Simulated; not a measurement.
## Simulated STM of Ag(110)-(1x2)-Si surface alloy

Wanted: filled- and empty-state images of Ag(110)-(1x2)-Si surface alloy.

Calculated with an electronic-structure code; plane-wave DFT, PBE-D3(BJ), built-in PAW, in the first sound run; inputs show where later runs differ.

## 1. The structure

The cell holds 10 atoms: 9 Ag and 1 Si. Cell: a = 8.180 Å, b = 2.892 Å, c = 23.084 Å, α = 90.0°, β = 90.0°, γ = 90.0°. Vacuum lies along c.

## 2. Relaxation

The structure is relaxed first, because levels and dipoles at a surface follow the positions of the outer atoms.

The input, input.yaml:

```yaml
crystal:
  lattice:
    - [8.18, 0.0, 0.0]
    - [0.0, 2.8920667351, 0.0]
    - [0.0, 0.0, 23.0841334701]
  atoms:
    - { symbol: Ag, position: [0.0, 0.0, 0.3682182834] }
    - { symbol: Ag, position: [0.5, 0.0, 0.3682182834] }
    - { symbol: Ag, position: [0.25, 0.5, 0.4308601568] }
    - { symbol: Ag, position: [0.75, 0.5, 0.4308601568] }
    - { symbol: Ag, position: [0.0, 0.0, 0.4935020303] }
    - { symbol: Ag, position: [0.5, 0.0, 0.4935020303] }
    - { symbol: Ag, position: [0.25, 0.5, 0.5561439037] }
    - { symbol: Ag, position: [0.75, 0.5, 0.5561439037] }
    - { symbol: Ag, position: [0.0, 0.0, 0.6187857772] }
    - { symbol: Si, position: [0.5, 0.0, 0.6317817166] }
kpoints:
  mp_grid: { grid: [4, 10, 1] }
hamiltonian:
  xc: pbe
  dispersion: d3bj
scf:
  occupations: { method: fermi_dirac, width: 0.1 }
  convergence: { dr2_threshold: 1.0e-08 }
efield:
  axis: 3
  dipole_correction: true
  ramp_position: 0.97
  ramp_width: 0.06
relax:
  f_tol: 0.015
  max_steps: 90
  constraints: [{ sites: [0, 1, 2, 3] }]
output:
  write_potential: true
  write_density: true
  volumetric_format: npy
```

Run with:

```sh
> dft run input.yaml --threads 4 --pin off --max-ram 6144MiB --backend cpu --events-out ev --progress --plain --runs-dir out
```

Numbers of over 12 decimals in the logs are rounded to 6 here.

The log of the run:

```text
Engine: dft, x86_64-unknown-linux-gnu
Pseudopotentials: kind: paw
Pseudopotential: Ag, paw, valence charge 19, recommended cutoff 420 eV (normal), Ag.paw
Pseudopotential: Si, paw, valence charge 4, recommended cutoff 420 eV (normal), Si.paw
Functional definition: PBE
  parameter kappa = 0.804
  parameter beta = 0.066725
  exchange = pbe_x(kappa = kappa, mu = beta*pi^2/3)
  correlation = pbe_c(beta = beta)
Crystal: 10 atoms, lattice volume = 546.104 Å³
Basis set: ecut = 420 eV, 10683 PW (Γ), exchange–correlation on 120×40×320 points (8 copies of the dense FFT grid, shifted against one another)
Bands: 105, of which v1, the nominal top of the filled ones, is band 88 counted from 1 (87 counted from 0)
Symmetry: 4 space group operations
Space group: Pmm2 (ITA 25), of the structure as read, at distance tolerance 8.2e-5 Å
k-points: 18 of 40
Non-local potential: Ag, projectors of the file, l = 0: 3, l = 1: 2, l = 2: 2, l = 3: 1
Non-local potential: Si, projectors of the file, l = 0: 2, l = 1: 2, l = 2: 2
PAW form: soft (Blöchl's): semilocal exchange-correlation on the pseudo side does not see the compensation charge
PAW one-centre angular grid: Ag, 590 points (default); XC on 64 Gauss nodes
PAW one-centre angular grid: Si, 110 points (default); XC on 64 Gauss nodes
Initial density: superposition of atomic densities (neutral atoms: chi_scale 0, normalization atom), corrected by the library's trained network
Initial wavefunctions: pseudopotential atomic-orbital guess
Functional: x = pbe(κ = 0.804, μ = 0.219515), c = pbe(β = 0.066725)
SCF iter   1: F=—  HF=-68951.135853 eV  |F-HF|=—  |Δ(HF+E_count)|=         —  Δρ=1.36e-3  dr2=8.65e-2  ethr=1.77e-3  p=-0.033 e·Å  D=-1.10e-2 V/Å  ΔV_dip=0.25 eV  dr2_dipole=2.68e-2  V_vac-E_F(+/−)=4.31/4.06 eV  ⟨swp⟩=7.8  Hψ=7941  notcnv=0  defer=48
efield: sawtooth ramp at fractional position 0.9700 (set: `efield.ramp_position`, or a place that a band, a saddle search or an elastic batch's reference lends), width 0.0600; the density the first Hamiltonian is built on has a dipole p = -0.033 e·Å; the dipole correction subtracts the counter field D = -1.10e-2 V/Å, which shifts the + side's vacuum level by +0.25 eV against the − side's; the planar-averaged density in the ramp window peaks in size at 6.4e-6 e/Å³
preconditioner: auto → LDOS  [metal: Δε(μ)=0.066 eV  Ē_g=8.178 eV  σ=0.100 eV  W_gap=0.16  n_scr=82 (ndim 8)  ℏωp=16.1 eV  f_vac=0.616  D(μ)=4.02/eV (n_scr^D=22)  β→1.0]
SCF iter   2: F=—  HF=-68951.146571 eV  |F-HF|=—  |Δ(HF+E_count)|=   1.07e-2  Δρ=1.27e-3  dr2=1.22e-2  ethr=4.94e-5  p=-0.016 e·Å  D=-5.21e-3 V/Å  ΔV_dip=0.12 eV  dr2_dipole=5.23e-4  V_vac-E_F(+/−)=4.36/4.24 eV  ⟨swp⟩=2.0  Hψ=3206  notcnv=0  defer=88
SCF iter   3: F=—  HF=-68951.144675 eV  |F-HF|=—  |Δ(HF+E_count)|=   1.90e-3  Δρ=7.11e-4  dr2=3.02e-3  ethr=6.95e-6  p=-0.020 e·Å  D=-6.57e-3 V/Å  ΔV_dip=0.15 eV  dr2_dipole=2.82e-4  V_vac-E_F(+/−)=4.36/4.21 eV  ⟨swp⟩=2.4  Hψ=3394  notcnv=0  defer=88
SCF iter   4: F=—  HF=-68951.144040 eV  |F-HF|=—  |Δ(HF+E_count)|=   6.34e-4  Δρ=1.09e-4  dr2=2.01e-4  ethr=1.72e-6  p=-0.019 e·Å  D=-6.19e-3 V/Å  ΔV_dip=0.14 eV  dr2_dipole=4.11e-5  V_vac-E_F(+/−)=4.36/4.22 eV  ⟨swp⟩=2.1  Hψ=2781  notcnv=0  defer=88
SCF iter   5: F=—  HF=-68951.144035 eV  |F-HF|=—  |Δ(HF+E_count)|=   5.52e-6  Δρ=5.52e-5  dr2=1.76e-5  ethr=1.15e-7  p=-0.018 e·Å  D=-6.05e-3 V/Å  ΔV_dip=0.14 eV  dr2_dipole=8.22e-7  V_vac-E_F(+/−)=4.36/4.22 eV  ⟨swp⟩=2.0  Hψ=2714  notcnv=0  defer=88
SCF iter   6: F=—  HF=-68951.144121 eV  |F-HF|=—  |Δ(HF+E_count)|=   8.63e-5  Δρ=1.13e-5  dr2=9.03e-7  ethr=1.01e-8  p=-0.018 e·Å  D=-6.04e-3 V/Å  ΔV_dip=0.14 eV  dr2_dipole=3.49e-8  V_vac-E_F(+/−)=4.36/4.22 eV  ⟨swp⟩=2.1  Hψ=3190  notcnv=0  defer=88
SCF iter   7: F=—  HF=-68951.143874 eV  |F-HF|=—  |Δ(HF+E_count)|=   2.47e-4  Δρ=4.57e-6  dr2=1.25e-7  ethr=5.16e-10  p=-0.018 e·Å  D=-6.04e-3 V/Å  ΔV_dip=0.14 eV  dr2_dipole=8.92e-11  V_vac-E_F(+/−)=4.36/4.23 eV  ⟨swp⟩=2.0  Hψ=3343  notcnv=0  defer=88
SCF iter   8: F=—  HF=-68951.143874 eV  |F-HF|=—  |Δ(HF+E_count)|=   1.21e-7  Δρ=1.66e-6  dr2=1.80e-8  ethr=7.17e-11  p=-0.018 e·Å  D=-6.04e-3 V/Å  ΔV_dip=0.14 eV  dr2_dipole=2.77e-10  V_vac-E_F(+/−)=4.37/4.23 eV  ⟨swp⟩=2.0  Hψ=3101  notcnv=0  defer=88
SCF iter   9: F=-68951.143874 eV  HF=-68951.143874 eV  |F-HF|=4.45e-9  |Δ(HF+E_count)|=   8.34e-9  Δρ=4.98e-7  dr2=1.75e-9  ethr=5.71e-12  p=-0.018 e·Å  D=-6.05e-3 V/Å  ΔV_dip=0.14 eV  dr2_dipole=4.02e-11  V_vac-E_F(+/−)=4.37/4.23 eV  ⟨swp⟩=8.3  Hψ=11124  notcnv=0
SCF 1 converged in 9 iterations: F = -68951.143874 eV  dr2 = 1.75e-9
  greatest PAW one-centre occupation: 1.000 electrons in one spin orbital (limit 2), on the Ag atom at site 7 (counted from 0), in its partial waves of l = 0
relax step   1: F+E_penalty+E_count = -68951.14387441 eV  Δ(F+E_penalty+E_count) = +0.000e0 eV  max|allowed force component| = 1.079e0 eV/Å  Δτ_max = 0.0000 Å  (9 SCF iters, accepted)
Initial density: handed on by an earlier stage of this run
Initial wavefunctions: those handed on with the density
iter 1 solved again at ethr=3.44e-5 eV; its pass at ethr=3.10e-3 eV (dr2=6.02e-2 eV) is discarded
SCF iter   1: F=—  HF=-68951.389983 eV  |F-HF|=—  |Δ(HF+E_count)|=         —  Δρ=2.24e-3  dr2=7.11e-2  ethr=3.44e-5  p=-0.018 e·Å  D=-6.05e-3 V/Å  ΔV_dip=0.14 eV  dr2_dipole=9.37e-3  V_vac-E_F(+/−)=4.38/4.24 eV  ⟨swp⟩=2.0  Hψ=7343  notcnv=0  defer=107
efield: sawtooth ramp at fractional position 0.9700 (set: `efield.ramp_position`, or a place that a band, a saddle search or an elastic batch's reference lends), width 0.0600; the density the first Hamiltonian is built on has a dipole p = -0.018 e·Å; the dipole correction subtracts the counter field D = -6.05e-3 V/Å, which shifts the + side's vacuum level by +0.14 eV against the − side's; the planar-averaged density in the ramp window peaks in size at 1.2e-6 e/Å³
preconditioner: auto → LDOS  [metal: Δε(μ)=0.065 eV  Ē_g=8.228 eV  σ=0.100 eV  W_gap=0.16  n_scr=82 (ndim 8)  ℏωp=16.1 eV  f_vac=0.620  D(μ)=4.01/eV (n_scr^D=22)  β→1.0]
SCF iter   2: F=—  HF=-68951.383912 eV  |F-HF|=—  |Δ(HF+E_count)|=   6.07e-3  Δρ=1.60e-3  dr2=1.47e-2  ethr=3.44e-5  p=-0.024 e·Å  D=-8.00e-3 V/Å  ΔV_dip=0.18 eV  dr2_dipole=5.51e-4  V_vac-E_F(+/−)=4.42/4.23 eV  ⟨swp⟩=2.4  Hψ=3132  notcnv=0  defer=107
SCF iter   3: F=—  HF=-68951.381786 eV  |F-HF|=—  |Δ(HF+E_count)|=   2.13e-3  Δρ=8.73e-4  dr2=4.07e-3  ethr=8.40e-6  p=-0.023 e·Å  D=-7.68e-3 V/Å  ΔV_dip=0.18 eV  dr2_dipole=7.42e-5  V_vac-E_F(+/−)=4.41/4.23 eV  ⟨swp⟩=2.0  Hψ=3433  notcnv=0  defer=107
[...]
relax step   5: F+E_penalty+E_count = -68951.44307454 eV  Δ(F+E_penalty+E_count) = -5.146e-2 eV  max|allowed force component| = 4.298e-1 eV/Å  Δτ_max = 0.1952 Å  (9 SCF iters, accepted)
relax step   6: F+E_penalty+E_count = -68951.40783684 eV  Δ(F+E_penalty+E_count) = +3.524e-2 eV  max|allowed force component| = 9.727e-1 eV/Å  Δτ_max = 0.1946 Å  (9 SCF iters, rejected (line search))
relax step   7: F+E_penalty+E_count = -68951.49304013 eV  Δ(F+E_penalty+E_count) = -4.997e-2 eV  max|allowed force component| = 2.876e-1 eV/Å  Δτ_max = 0.0934 Å  (8 SCF iters, accepted)
relax step   8: F+E_penalty+E_count = -68951.53957395 eV  Δ(F+E_penalty+E_count) = -4.653e-2 eV  max|allowed force component| = 3.097e-1 eV/Å  Δτ_max = 0.0980 Å  (9 SCF iters, accepted)
relax step   9: F+E_penalty+E_count = -68951.54768192 eV  Δ(F+E_penalty+E_count) = -8.108e-3 eV  max|allowed force component| = 1.144e-1 eV/Å  Δτ_max = 0.0229 Å  (7 SCF iters, accepted)
relax step  10: F+E_penalty+E_count = -68951.54878594 eV  Δ(F+E_penalty+E_count) = -1.104e-3 eV  max|allowed force component| = 1.523e-2 eV/Å  Δτ_max = 0.0147 Å  (7 SCF iters, accepted)
SCF iter   1: F=—  HF=-68951.549166 eV  |F-HF|=—  |Δ(HF+E_count)|=         —  Δρ=1.49e-4  dr2=1.33e-4  ethr=9.48e-7  p=-0.030 e·Å  D=-9.85e-3 V/Å  ΔV_dip=0.23 eV  dr2_dipole=2.01e-7  V_vac-E_F(+/−)=4.34/4.11 eV  ⟨swp⟩=3.0  Hψ=3774  notcnv=0  defer=110
efield: sawtooth ramp at fractional position 0.9700 (set: `efield.ramp_position`, or a place that a band, a saddle search or an elastic batch's reference lends), width 0.0600; the density the first Hamiltonian is built on has a dipole p = -0.030 e·Å; the dipole correction subtracts the counter field D = -9.85e-3 V/Å, which shifts the + side's vacuum level by +0.23 eV against the − side's; the planar-averaged density in the ramp window peaks in size at 1.1e-6 e/Å³
preconditioner: auto → LDOS  [metal: Δε(μ)=0.083 eV  Ē_g=8.424 eV  σ=0.100 eV  W_gap=0.20  n_scr=82 (ndim 8)  ℏωp=16.1 eV  f_vac=0.629  D(μ)=3.41/eV (n_scr^D=16)  β→1.0]
SCF iter   2: F=—  HF=-68951.549219 eV  |F-HF|=—  |Δ(HF+E_count)|=   5.28e-5  Δρ=1.47e-4  dr2=1.82e-4  ethr=7.58e-8  p=-0.030 e·Å  D=-1.00e-2 V/Å  ΔV_dip=0.23 eV  dr2_dipole=1.28e-6  V_vac-E_F(+/−)=4.35/4.12 eV  ⟨swp⟩=2.8  Hψ=4080  notcnv=0  defer=110
SCF iter   3: F=—  HF=-68951.549185 eV  |F-HF|=—  |Δ(HF+E_count)|=   3.44e-5  Δρ=3.95e-5  dr2=8.43e-6  ethr=7.58e-8  p=-0.030 e·Å  D=-9.84e-3 V/Å  ΔV_dip=0.23 eV  dr2_dipole=2.89e-7  V_vac-E_F(+/−)=4.34/4.12 eV  ⟨swp⟩=2.0  Hψ=3239  notcnv=0  defer=110
SCF iter   4: F=—  HF=-68951.548953 eV  |F-HF|=—  |Δ(HF+E_count)|=   2.32e-4  Δρ=1.67e-5  dr2=1.72e-6  ethr=4.82e-9  p=-0.030 e·Å  D=-9.87e-3 V/Å  ΔV_dip=0.23 eV  dr2_dipole=1.28e-7  V_vac-E_F(+/−)=4.34/4.12 eV  ⟨swp⟩=2.4  Hψ=3258  notcnv=0  defer=110
SCF iter   5: F=—  HF=-68951.548952 eV  |F-HF|=—  |Δ(HF+E_count)|=   3.15e-7  Δρ=1.80e-6  dr2=5.48e-8  ethr=9.82e-10  p=-0.030 e·Å  D=-9.88e-3 V/Å  ΔV_dip=0.23 eV  dr2_dipole=1.02e-8  V_vac-E_F(+/−)=4.34/4.12 eV  ⟨swp⟩=2.1  Hψ=3224  notcnv=0  defer=110
SCF iter   6: F=—  HF=-68951.548953 eV  |F-HF|=—  |Δ(HF+E_count)|=   2.92e-8  Δρ=1.58e-6  dr2=1.47e-8  ethr=5.71e-12  p=-0.030 e·Å  D=-9.88e-3 V/Å  ΔV_dip=0.23 eV  dr2_dipole=2.13e-11  V_vac-E_F(+/−)=4.34/4.12 eV  ⟨swp⟩=9.2  Hψ=12587  notcnv=0
SCF iter   7: F=-68951.548953 eV  HF=-68951.548953 eV  |F-HF|=1.75e-9  |Δ(HF+E_count)|=   3.41e-9  Δρ=3.53e-7  dr2=6.90e-10  ethr=5.71e-12  p=-0.030 e·Å  D=-9.88e-3 V/Å  ΔV_dip=0.23 eV  dr2_dipole=8.72e-16  V_vac-E_F(+/−)=4.34/4.12 eV  ⟨swp⟩=8.0  Hψ=11142  notcnv=0
SCF 11 converged in 7 iterations: F = -68951.548953 eV  dr2 = 6.90e-10
relax step  11: F+E_penalty+E_count = -68951.54895252 eV  Δ(F+E_penalty+E_count) = -1.666e-4 eV  max|allowed force component| = 7.390e-4 eV/Å  Δτ_max = 0.0083 Å  (7 SCF iters, accepted)
NSCF: frozen V_eff on 18 k-points
the band table was solved once a step of the walk had ended and its energy, with any forces and stress, was formed, with the checks that follow a solve (9978 applications of the Hamiltonian). They found nothing against the state; the energy, forces and stress were not computed again (output.eigenvalues in the input reference)
WARN: The output density's exchange-correlation potential varies sharply where the density is thin. Do not read a vacuum level from v_tot or v_xc, or from such a field of the output density. On a cell that repeats whose density bears no net charge and no dipole along the vacuum's axis use v_es (v_loc + v_h of the components); under efield.dipole_correction with no amplitude use v_es + v_field, which holds any externa [...]
SCF converged after 7 iterations
Free energy (F): -68951.548953 eV
Harris-Foulkes:  -68951.548953 eV  (|F-HF|=1.75e-9)
Internal energy: -68951.433616 eV  (E = F + TS)
E sigma→0 (E₀):  -68951.491284 eV
Entropy (-TS):   -0.115337 eV (-11.534 meV/atom)
Fermi energy:    2.275465 eV
Dipole field:    D = -0.009879 V/Å  (p = -0.029816 e·Å, saw-weighted, corrected)
Work function:   Φ+ = 4.3435 eV   Φ− = 4.1154 eV
Levels:          The Fermi level and band energies are counted from a zero that moves with the ramp; work functions are not
--- Per-component energies (eV) ---
  E_band       = -4691.867026
  E_kinetic    = 4782.291038
  E_local      = -246286.854097  (includes V_loc(G=0)·N_el)
  E_nonlocal   = 746.537514
  E_hartree    = 120965.032347
  E_xc         = -1714.702022
  E_vxc        = -2154.641598  (∫ρ·V_xc dr)
  E_paw        = -35631.823631  (= ΣΔE_a)
  E_vpaw       = -3708.590812  (= ΣTr[D̂ρ^β])
  E_aug_tail   = 0.002903  (compensation charges beyond the density's cutoff)
  E_efield     = 0.000147  (sawtooth field / dipole correction)
  E_vefield    = -0.681368  (∫n·V_field dr)
  E_ewald      = 88191.968055
  E_disp       = -3.885869  (pairwise vdW)
  E_smearing   = -0.115337  (= −TS)
  E_closure    = 0.000000  (closes the sum)
  Σ components = -68951.548953   (vs F -68951.548953, Δ=0.00e0)
--- Forces (eV/Å), atoms counted from 1 ---
  atom   1  Ag     0.00000000     0.00000000     0.23226417
  atom   2  Ag     0.00000000     0.00000000     0.19033662
  atom   3  Ag    -0.16738234     0.00000000    -0.21174141
  atom   4  Ag     0.16738234     0.00000000    -0.21174141
  atom   5  Ag     0.00000000     0.00000000     0.00073903
  atom   6  Ag     0.00000000     0.00000000     0.00047854
  atom   7  Ag     0.00022689     0.00000000     0.00008559
  atom   8  Ag    -0.00022689     0.00000000     0.00008559
  atom   9  Ag     0.00000000     0.00000000    -0.00006121
  atom  10  Si     0.00000000     0.00000000    -0.00044337
  max |Σ_I F_I| component: 2.14e-6 eV/Å
--- Band table (eV; the first three rows and the last of 18) ---
  k-point 0: bands = [... 84 lower, -0.6073, -0.4179, -0.0189, 0.3595, 1.7786, 2.0970, 2.9240, 3.6820, ... 13 higher]
  k-point 1: bands = [... 84 lower, -0.5426, -0.1005, 0.3014, 0.7002, 1.9464, 2.5414, 3.1084, 3.9406, ... 13 higher]
  k-point 2: bands = [... 84 lower, -0.1416, 0.3217, 1.0334, 1.4125, 2.4115, 3.5666, 3.6001, 4.5759, ... 13 higher]
  k-point 17: bands = [... 84 lower, 2.3209, 2.5548, 2.7129, 3.3782, 3.5004, 3.7309, 4.6688, 5.1749, ... 13 higher]
--- Relaxed structure (11 steps of the walk, 10 accepted, 0 SCFs on fresh bases) ---
  F+E_penalty+E_count = -68951.54895252 eV   max|allowed force component| = 7.390e-4 eV/Å
  atoms:
    - { symbol: Ag, position: [0.0, 0.0, 0.3682182834] }
    - { symbol: Ag, position: [0.5, 0.0, 0.3682182834] }
    - { symbol: Ag, position: [0.25, 0.5, 0.430860] }
    - { symbol: Ag, position: [0.75, 0.5, 0.430860] }
    - { symbol: Ag, position: [0.0, 0.0, 0.494010] }
    - { symbol: Ag, position: [0.5, 0.0, 0.491738] }
    - { symbol: Ag, position: [0.255435, 0.5, 0.560254] }
    - { symbol: Ag, position: [0.744565, 0.5, 0.560254] }
    - { symbol: Ag, position: [0.0, 0.0, 0.616255] }
    - { symbol: Si, position: [0.5, 0.0, 0.604585] }
```

Run time: 3.5 min. Hardware: 4 threads of Intel Xeon Platinum 8259CL at 2.50GHz (Skylake/Cascade Lake), shared host; peak memory 1.8 GiB.

Relaxation path:

```csv
step,energy less that of the first step (eV),largest force component (eV/Å)
1,0.0000,1.0794
2,-0.2367,0.1817
3,-0.2469,0.0470
4,-0.2477,0.0685
5,-0.2992,0.4298
6,-0.2640,0.9727
7,-0.3492,0.2876
8,-0.3957,0.3097
9,-0.4038,0.1144
10,-0.4049,0.0152
11,-0.4051,0.0007
```

Relaxation step 6 was tried and not accepted.

The run keeps the 4 symmetry operations that it works with, so distortions that break them were not tested.

The atoms that moved most (Å):

```csv
atom,dx,dy,dz,length
Si10,0.000,0.000,-0.628,0.628
Ag7,0.044,0.000,0.095,0.105
Ag8,-0.044,0.000,0.095,0.105
Ag9,0.000,0.000,-0.058,0.058
Ag6,0.000,0.000,-0.041,0.041
Ag5,0.000,0.000,0.012,0.012
```

Numbers from this step:

```yaml
energy_at_zero_smearing: -68951.4913 eV
work_function_upper_face: 4.343 eV
work_function_lower_face: 4.115 eV
dipole_along_the_normal: -0.02982 e·Å
step_between_the_vacuum_levels: 0.2281 eV
```

The relaxation took 11 steps and lowered the energy by 0.41 eV; the largest force on the free atoms ends at 7.4e-4 eV/Å.

The work function of the upper face is 4.34 eV.

(Continued in part 2 of 3.)

[Logs are printed without paths, hosts, clocks, repeated set-up lines and the standing remarks that a program may print on its own settings, such as how far it seeks lower states.]

[Hosts, paths, dates, database ids (printed as entryN), source tags and the programs' standing remarks are cut or masked in the printed files.]
